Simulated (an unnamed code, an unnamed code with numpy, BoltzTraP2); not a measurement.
# What limits the mobility in RbAgBr2 (invented, alpha-NaFeO2 type)

Aim: how strongly do carriers in RbAgBr2 (invented, alpha-NaFeO2 type) couple to the lattice, and what mobility can be expected? The cell was relaxed beforehand at this level; its volume lies 21.8 % under that of the starting entry.

Program: the unnamed code. Level of theory: DFT LDA, scalar-relativistic, plane waves, PAW. Results are calculated unless marked as measured.

**1. Starting point**

It takes space group R-3m (No. 166, trigonal). The conventional cell has a = 4.287 Å, b = 4.287 Å, c = 21.082 Å, α = 90.00°, β = 90.00°, γ = 120.00°. Rb has 6 Br at 3.27 Å nearest. Nearest to Ag lie 6 Br at 2.84 Å. Nearest to Br lie 3 Ag at 2.84 Å and 3 Rb at 3.27 Å. Farther neighbours and most contacts between anions are not listed.

**2. Tighter thresholds**

The runs that follow take small differences, which need a base closer to rest than an ordinary relaxation gives.

input.yaml

```yaml
crystal:
  lattice:
    - [2.1435778074, 1.2375952241, 7.0274800379]
    - [-2.1435778074, 1.2375952241, 7.0274800379]
    - [0.0, -2.4751904482, 7.0274800379]
  atoms:
    - { symbol: Rb, position: [1.0, 0.0, 0.0] }
    - { symbol: Ag, position: [0.5, 0.5, 0.5] }
    - { symbol: Br, position: [0.2322598203, 0.2322598203, 0.2322598203] }
    - { symbol: Br, position: [0.7677401797, 0.7677401797, 0.7677401797] }
kpoints:
  mp_grid: { grid: [9, 9, 9] }
hamiltonian:
  xc: lda
scf:
  occupations: { method: fixed }
output:
  forces: true
  stress: true
  eigenvalues: true
relax:
  adjacent_minimum: "off"
  f_tol: 0.001
  max_steps: 60
  cell: { stress_tol: 0.01 }
```

Command:

```sh
dft run input.yaml --threads 2 --pin off --max-ram 5120MiB --backend cpu --events-out ev --progress --plain --runs-dir out
```

Numbers of over 12 decimals in the logs are rounded to 6 here.

The program printed:

```text
[...]
cell:  # Å, volume = 111.8966 Å³
    - [2.143949, 1.237809, 7.027447]
    - [-2.143949, 1.237809, 7.027447]
    - [0, -2.475619, 7.027447]
  atoms:
    - { symbol: Rb, position: [1.0, -5.551115123125783e-17, 0.0] }
    - { symbol: Ag, position: [0.500000, 0.500000, 0.500000] }
    - { symbol: Br, position: [0.232267, 0.232267, 0.232267] }
    - { symbol: Br, position: [0.767733, 0.767733, 0.767733] }
[key lines of the parts left out:]
SCF converged after 5 iterations
Free energy (F): -16020.447264 eV
Fermi energy:    5.529264 eV
P = ⅓ Tr σ = 0.0001 GPa (0.001 kbar)
```

Elapsed: 6.3 s, on 2 threads of AMD EPYC 9R45, shared host; peak memory 0.57 GiB; 12 s of CPU time.

Little changed from the start: no atom moved by 0.005 Å and no cell edge by 0.1 %.

Numbers from this step:

* free energy: -16020.4473 eV
* pressure: 8.91e-5 GPa
* energy per atom: -4005.1118 eV
* volume per atom: 27.97 Å³
* VBM k: 0.4444, 0.4444, 0.4444
* CBM k: 0, 0, 0
* gap on the ground-state mesh: 1.939 eV
* direct gap on the ground-state mesh: 2.094 eV

**3. Curvature at the band edges**

The curvature is taken from levels at small steps around each extremum, in 13 directions and at two step lengths.

input.yaml

```yaml
crystal:
  lattice:
    - [2.1439487859, 1.2378094087, 7.0274466578]
    - [-2.1439487859, 1.2378094087, 7.0274466578]
    - [0.0, -2.4756188173, 7.0274466578]
  atoms:
    - { symbol: Rb, position: [1.0, 0.0, 0.0] }
    - { symbol: Ag, position: [0.5, 0.5, 0.5] }
    - { symbol: Br, position: [0.2322672203, 0.2322672203, 0.2322672203] }
    - { symbol: Br, position: [0.7677327797, 0.7677327797, 0.7677327797] }
kpoints:
  mp_grid: { grid: [9, 9, 9] }
hamiltonian:
  xc: lda
scf:
  occupations: { method: gaussian, width: 0.01 }
  n_extra_bands: 10
output:
  eigenvalues: true
  eigenstates:
    kpoints:
      - [0.0, 0.0, 0.0]
      - [0.00272976, -0.00272976, 0.0]
      - [0.001576028, 0.001576028, -0.003152056]
      - [0.008947623, 0.008947623, 0.008947623]
      - [0.003044652, -0.000815812, -0.00222884]
      - [0.000815812, -0.003044652, 0.00222884]
      - [0.008257157, 0.004396693, 0.006326925]
      - [-0.004396693, -0.008257157, -0.006326925]
      [... 151 more points cut here ...]
checkpoint:
  read: start.run
  write: ck
  compress: false
  write_wavefunctions: false
  write_every: 100000
```

The program printed:

```text
[...]
Crystal: 4 atoms, lattice volume = 111.897 Å³
Basis set: ecut = 420 eV, 2147 PW (Γ), FFT grids on a1−a3, a2−a3, a3
Bands: 31, of which v1, the nominal top of the filled ones, is band 21 counted from 1 (20 counted from 0)
Symmetry: 12 space group operations
[...]
k-points: 85 of 729
[...]
--- Band table (eV; the first three rows and the last of 85) ---
  k-point 0: bands = [... 17 lower, 4.0760, 4.3521, 5.3745, 5.3745, 7.4684, 9.9654, 10.8449, 12.2007, ... 6 higher]
  k-point 1: bands = [... 17 lower, 4.0743, 4.3049, 5.2701, 5.3647, 7.9456, 10.1858, 10.9093, 11.9303, ... 6 higher]
  k-point 2: bands = [... 17 lower, 3.9812, 4.1548, 4.9704, 5.3778, 8.8580, 10.3453, 10.8922, 11.8469, ... 6 higher]
  k-point 84: bands = [... 17 lower, 3.9821, 4.1898, 5.2564, 5.4519, 8.8809, 9.8855, 10.1987, 11.8477, ... 6 higher]
[key lines of the parts left out:]
SCF converged after 3 iterations
Free energy (F): -16020.447264 eV
Fermi energy:    6.498875 eV
```

Elapsed: 4.6 s, on 2 threads; peak memory 0.58 GiB; 8.9 s of CPU time.

Numbers from this step:

| Quantity | Value |
| --- | --- |
| gap | 1.935 eV |
| least direct gap at the extrema | 2.094 eV |

Principal masses from central differences at 0.008 and 0.03 1/Å; none where several bands meet, where no mass tensor could be fitted or where the gap at the point is too small for a parabola. Band extrema:

| band | point | k1 | k2 | k3 | valleys in the zone | degeneracy | E - E_VBM (eV) | direct gap there (eV) | m1 (m_e) | m2 (m_e) | m3 (m_e) | DOS mass of one valley (m_e) | conductivity mass (m_e) | non-parabolicity (1/eV) |
| --- | --- | --- | --- | --- | --- | --- | --- | --- | --- | --- | --- | --- | --- | --- |
| conduction | Γ | 0 | 0 | 0 | 1 | 1 | 1.935 | 2.094 | 0.257 | 0.257 | 0.282 | 0.265 | 0.265 | - |
| valence | T | -0.5 | -0.5 | -0.5 | 1 | 2 | 0 | 3.255 | - | - | - | - | - | - |
| valence | L | 0 | 0 | -0.5 | 3 | 1 | -0.0398 | 4.316 | 0.496 | 1.58 | 7.7 | 1.82 | 1.08 | - |

The refined gap is 1.935 eV, 4 meV under the value on the ground-state mesh, which misses an extremum.

**4. Deformation potentials**

Levels of different cells share no zero. Differences between bands need none; single edges are taken against a deep semicore band.

This step: DFT LDA, scalar-relativistic, plane waves, PAW (unnamed code with numpy post-processing).

Numbers from this step:

```
modulus for uniform scaling (Voigt)     : 35.1 GPa
conduction volume potential             : -3.775 eV, from the deepest semicore band
valence volume potential                : -2.21 eV, from the deepest semicore band
longitudinal constants                  : 43.6, 43.6, 45 GPa, along x, y and z of the run's Cartesian frame, ions relaxed
effective acoustic potentials           : 3.91, 2.53 eV, electrons and holes, as the scattering model takes them: the volume part, with a shear part where a uniaxial potential or b and d were obtained; below cubic symmetry the r.m.s. over the strain directions that were run, each counted once
bulk modulus                            : 35 GPa
volume deformation potential of the gap : -1.565 eV, dE_gap/dlnV
pressure coefficient of the gap         : 45.7 meV/GPa
```

Central differences at +-0.005; hydro per unit volume strain; mean over a degenerate set; potential at the nuclei: smooth potential under a Gaussian of 0.2 Å, mean over atoms; neither reference gives absolute potentials. Deformation, by row:

| strain | band | point | kx (Å⁻¹) | ky (Å⁻¹) | kz (Å⁻¹) | dE/d(strain), from the electrostatic potential at the nuclei (eV) | the same from the deepest semicore band (eV) | lowest branch less the mean (eV) | highest branch less the mean (eV) |
| --- | --- | --- | --- | --- | --- | --- | --- | --- | --- |
| hydro | conduction | Γ | 0 | 0 | 0 | - | -3.775 | - | - |
| hydro | valence | T | 0 | 0 | -0.447 | - | -2.21 | 0 | 0 |
| xx | conduction | Γ | 0 | 0 | 0 | - | -3.466 | - | - |
| xx | valence | T | 0 | 0 | -0.447 | - | -2.056 | -1.922 | 1.922 |
| zz | conduction | Γ | 0 | 0 | 0 | - | -4.314 | - | - |
| zz | valence | T | 0 | 0 | -0.447 | - | -2.216 | 0 | 0 |

One per cent more volume, by uniform scaling, moves the gap of 1.93 eV by -16 meV.

**5. Linear response at Γ**

The response to fields and displacements at Γ gives ε∞, the Born charges and the optical modes.

This step: DFT LDA, scalar-relativistic, plane waves, PAW (unnamed code).

input.yaml, the sections that differ from step 3:

```yaml
scf:
  occupations: { method: fixed }
output:
  eigenvalues: true
phonons:
  method: dfpt
  dielectric: true
  rigid_motions: translations
# crystal, kpoints, hamiltonian: as in step 3
# checkpoint: removed
```

The program printed:

```text
[...]
Crystal: 4 atoms, lattice volume = 111.897 Å³
Basis set: ecut = 420 eV, 2147 PW (Γ), exchange–correlation on 100×100×100 points (8 copies of the dense FFT grid, shifted against one another)
Bands: 26, of which v1, the nominal top of the filled ones, is band 21 counted from 1 (20 counted from 0)
[... 1 set-up line as in the run before ...]
k-points: 205 of 729 (irreducible under 2 space group operations, time reversal used)
[...]
optical modes at Γ + LO–TO along q̂ = [1.0000, 0.0000, 0.0000]:
      ω (cm⁻¹)  modes    IR ((D/Å)²/amu)
[...]
optical modes at Γ + LO–TO along q̂ = [0.0000, 1.0000, 0.0000]:
      ω (cm⁻¹)  modes    IR ((D/Å)²/amu)
[...]
optical modes at Γ + LO–TO along q̂ = [0.0000, 0.0000, 1.0000]:
      ω (cm⁻¹)  modes    IR ((D/Å)²/amu)
[...]
78.83      2             0.0000
        100.55      2             3.3101
        130.06      1             0.0000
        141.07      1             1.5681
[key lines of the parts left out:]
SCF converged after 9 iterations
Free energy (F): -16020.447261 eV
Fermi energy:    5.529264 eV
```

Elapsed: 3 min, on 2 threads; peak memory 2.5 GiB.

Numbers from this step:

```
point group : -3m
```

ε∞:

```
4.25 0.00 0.00
0.00 4.25 0.00
0.00 0.00 3.75
```

ε₀ (ions relaxed, fixed cell):

```
8.06 0.00 0.00
0.00 8.06 0.00
0.00 0.00 6.95
```

Born charge (rows field, columns displacement) (e), principal values of the symmetric part by kind of site:

| atom | atoms with these values | low | middle | high | mean |
| --- | --- | --- | --- | --- | --- |
| Rb1 | 1 | 1.06 | 1.06 | 1.56 | 1.23 |
| Ag2 | 1 | 0.83 | 1.56 | 1.56 | 1.32 |
| Br3 | 2 | -1.31 | -1.31 | -1.20 | -1.27 |

In full for Br3:

```
-1.31  0.00  0.00
 0.00 -1.31  0.00
 0.00  0.00 -1.20
```

Transverse modes. Lines of the infrared spectrum (strongest = 100):

| position (cm⁻¹) | label | IR intensity ((D/A)^2/amu), degenerate modes summed, relative |
| --- | --- | --- |
| 66 | Eu | 9.4 |
| 71 | A2u | 9.0 |
| 79 | Eg | 0.0 |
| 100 | Eu | 100 |
| 111 | A2u | 40 |
| 130 | A1g | 0.0 |

No LO-TO term; unit eigenvectors of the mass-weighted matrix. The modes at Γ (shares of kinetic energy by element, %):

| mode | frequency (cm⁻¹) | symmetry | Rb % | Ag % | Br % |
| --- | --- | --- | --- | --- | --- |
| 1 | 0.0 | - | 24 | 31 | 45 |
| 2 | 0.0 | - | 24 | 31 | 45 |
| 3 | 0.0 | - | 24 | 31 | 45 |
| 4 | 65.6 | Eu | 38 | 59 | 3 |
| 5 | 65.6 | Eu | 38 | 59 | 3 |
| 6 | 70.9 | A2u | 7 | 69 | 24 |
| 7 | 78.8 | Eg | 0 | 0 | 100 |
| 8 | 78.8 | Eg | 0 | 0 | 100 |
| 9 | 100.5 | Eu | 38 | 11 | 51 |
| 10 | 100.5 | Eu | 38 | 11 | 51 |
| 11 | 111.1 | A2u | 69 | 0 | 31 |
| 12 | 130.1 | A1g | 0 | 0 | 100 |

Displacements in mode 4 (65.6 cm⁻¹), the largest set to 1:
```
Rb1 -0.27 -0.90  0.00
Ag2  0.30  1.00  0.00
Br3 -0.06 -0.19  0.00
Br4 -0.06 -0.19  0.00
```

Displacements in mode 12 (130.1 cm⁻¹), the largest set to 1:
```
Rb1  0.00  0.00  0.00
Ag2  0.00  0.00  0.00
Br3  0.00  0.00 -1.00
Br4  0.00  0.00  1.00
```

The ions raise the dielectric constant from 4.08 to 7.69, as means over the axes. At Γ itself the modes leave out the LO-TO term; with it the longitudinal polar modes lie above their transverse partners.

**6. Models fed with these numbers**

The masses and dielectric data now enter closed formulas: Feynman's polaron for polar coupling, and, with the potentials and the stiffness, relaxation times for acoustic, polar and impurity scattering.

This step: DFT LDA, scalar-relativistic, plane waves, PAW (unnamed code with numpy post-processing).

Numbers from this step:

```
electron hydrogenic level : 61 meV, effective-mass donor or acceptor, conductivity mass and static constant
electron bohr radius      : 15.4 Å
```

Parabolic valleys; elastic rates added, polar scattering with in-scattering (Rode's ladder). Electrons at 300 K, model:

| n = N_ionised (cm^-3) | mobility (cm²/Vs) | \|S\| (uV/K) | conductivity (S/cm) | power factor (uW/cm K²) |
| --- | --- | --- | --- | --- |
| 1.00e15 | 95.1 | 933 | 0.0152 | 0.0133 |
| 1.00e16 | 94.3 | 736 | 0.151 | 0.0819 |
| 1.00e17 | 91 | 542 | 1.46 | 0.428 |
| 1.00e18 | 83.6 | 352 | 13.4 | 1.66 |
| 1.00e19 | 81.8 | 169 | 131 | 3.75 |
| 1.00e20 | 83.2 | 50 | 1330 | 3.3 |

Isotropic Froehlich model, one effective LO mode; binding, v, w, mass and radius near 0 K, while the mobility takes v and w at 300 K. Polarons, by row:

| carrier | Froehlich alpha | alpha hw (meV) | Feynman binding energy (meV) | v | w | model mass v²/w² (band masses) | radius (Å) | Hellwarth mobility at 300 K (cm²/Vs) |
| --- | --- | --- | --- | --- | --- | --- | --- | --- |
| electron | 1.7 | 27.9 | 28.7 | 3.15 | 2.72 | 1.35 | 56.8 | 71.9 |
| hole | 5.07 | 83.1 | 91.1 | 4.07 | 2.06 | 3.89 | 9.91 | 2.54 |

300 K, model. The mobility, electron, mobility by carriers:

| carriers (cm^-3) | mobility, electron, mobility (cm²/Vs) |
| --- | --- |
| 1.0e15 | 95.1 |
| 1.0e16 | 94.3 |
| 1.0e17 | 91 |
| 1.0e18 | 83.6 |
| 1.0e19 | 81.8 |
| 1.0e20 | 83.2 |

Models at n = N_ionised = 1e16 cm^-3; no intervalley or optical deformation scattering. The electron mobility by temperature; values in cm²/Vs:

| temperature (K) | Hellwarth polaron | acoustic | polar optical | impurity | total |
| --- | --- | --- | --- | --- | --- |
| 100 | 186 | 25200 | 419 | 8090 | 347 |
| 150 | 118 | 13700 | 196 | 12600 | 181 |
| 200 | 93.1 | 8930 | 137 | 17600 | 131 |
| 300 | 71.9 | 4860 | 97.7 | 28500 | 94.3 |
| 400 | 61.6 | 3160 | 81.7 | 40500 | 78.6 |
| 500 | 55.2 | 2260 | 72.3 | 53400 | 69.1 |
| 700 | 47.1 | 1360 | 60.9 | 81400 | 57.2 |

Models at n = N_ionised = 1e16 cm^-3; no intervalley or optical deformation scattering. The hole mobility, Hellwarth polaron by temperature:

| temperature (K) | hole mobility, Hellwarth polaron (cm²/Vs) |
| --- | --- |
| 100 | 4.78 |
| 150 | 3.28 |
| 200 | 2.85 |
| 300 | 2.54 |
| 400 | 2.39 |
| 500 | 2.28 |
| 700 | 2.11 |

Formulas: α = (e²/4πε₀ħ)(1/ε∞ − 1/ε₀)√(m/2ħω) with the density-of-states mass of one valley; Feynman's variational v and w at temperature (Ōsaka), with Hellwarth's mobility on the conductivity mass; acoustic rate ∝ D² kT g(E)/C; Brooks–Herring impurities; elastic rates added at each energy, and the polar term solved with its in-scattering on Rode's ladder of energies E ± ħω; hydrogenic level 13.6 eV · m/ε₀² on the conductivity mass. The relaxation-time rows were computed again from the same inputs, since a first pass had left out the in-scattering and read low.

The models took:

| Item | Value |
| --- | --- |
| masses from | DFT LDA, scalar-relativistic, plane waves, PAW  |
| coupling from | DFT LDA, scalar-relativistic, plane waves, PAW  |
| ε∞ | 4.084  |
| ε static | 7.688  |
| LO energy | 16.39 meV, effective (Hellwarth-Biaggio B) |
| longitudinal modulus | 44 GPa |
| potential reference | deepest semicore band  |
| electron DOS mass | 0.265 m_e, one valley and band |
| electron conductivity mass | 0.265 m_e |
| electron valleys or bands | 1  |
| electron deformation potential | 3.91 eV (0.5 at least) |
| hole DOS mass | 2.35 m_e, one valley and band |
| hole conductivity mass | 1.34 m_e |
| hole valleys or bands | 2  |

**7. Results**

```
electron polaron                           : α = 1.7, binding 28.7 meV, Hellwarth mobility (polar modes) 71.9 cm²/Vs at 300 K
hole polaron                               : α = 5.07, binding 91.1 meV, Hellwarth mobility (polar modes) 2.54 cm²/Vs at 300 K
electron mobility, model, 300 K, 1e17 cm⁻³ : 91 cm²/Vs
electron hydrogenic level                  : 61 meV, effective-mass donor or acceptor, conductivity mass and static constant
electron bohr radius                       : 15.4 Å
```

**Reading.** The relaxation-time mobilities include in-scattering, computed again from the inputs after a first pass without it. Both carriers couple with intermediate strength, and form large polarons of raised mass. No relaxation-time mobility is given for the hole: its polar coupling is too strong for a scattering picture. The continuum model cannot tell whether a carrier traps itself on a few atoms, as holes do in many halides and oxides. Two models stand side by side: the polaron model dresses the carrier and counts polar modes alone, while the relaxation-time model keeps the bare mass and adds acoustic and impurity scattering, so their mobilities need not agree. Hellwarth's formula also reads low where kT is well under the phonon energy, by about 3kT/2ħω. For electrons at 300 K and 1e16 cm⁻³ the polar optical scattering limits the model's mobility. These are closed-form models on parabolic, isotropic bands, good for trends. They leave out intervalley, optical deformation and piezoelectric scattering, so where polar coupling is weak the mobilities can be several times too high, for holes up to ten times. Semilocal functionals usually give gaps that are too small, and light masses that are too light along with them. Spin–orbit coupling is left out, which can shift and split bands of the heavier elements. The structure was built on a prototype and is not known to exist; its stability against other structures was not tested.

[Launcher and loader lines and one remark on files are left out of these logs.]

[Logs are printed without paths, hosts, clocks, repeated set-up lines and the standing remarks that a program may print on its own settings, such as how far it seeks lower states.]

[Hosts, paths, dates, database ids (printed as entryN), source tags and the programs' standing remarks are cut or masked in the printed files.]
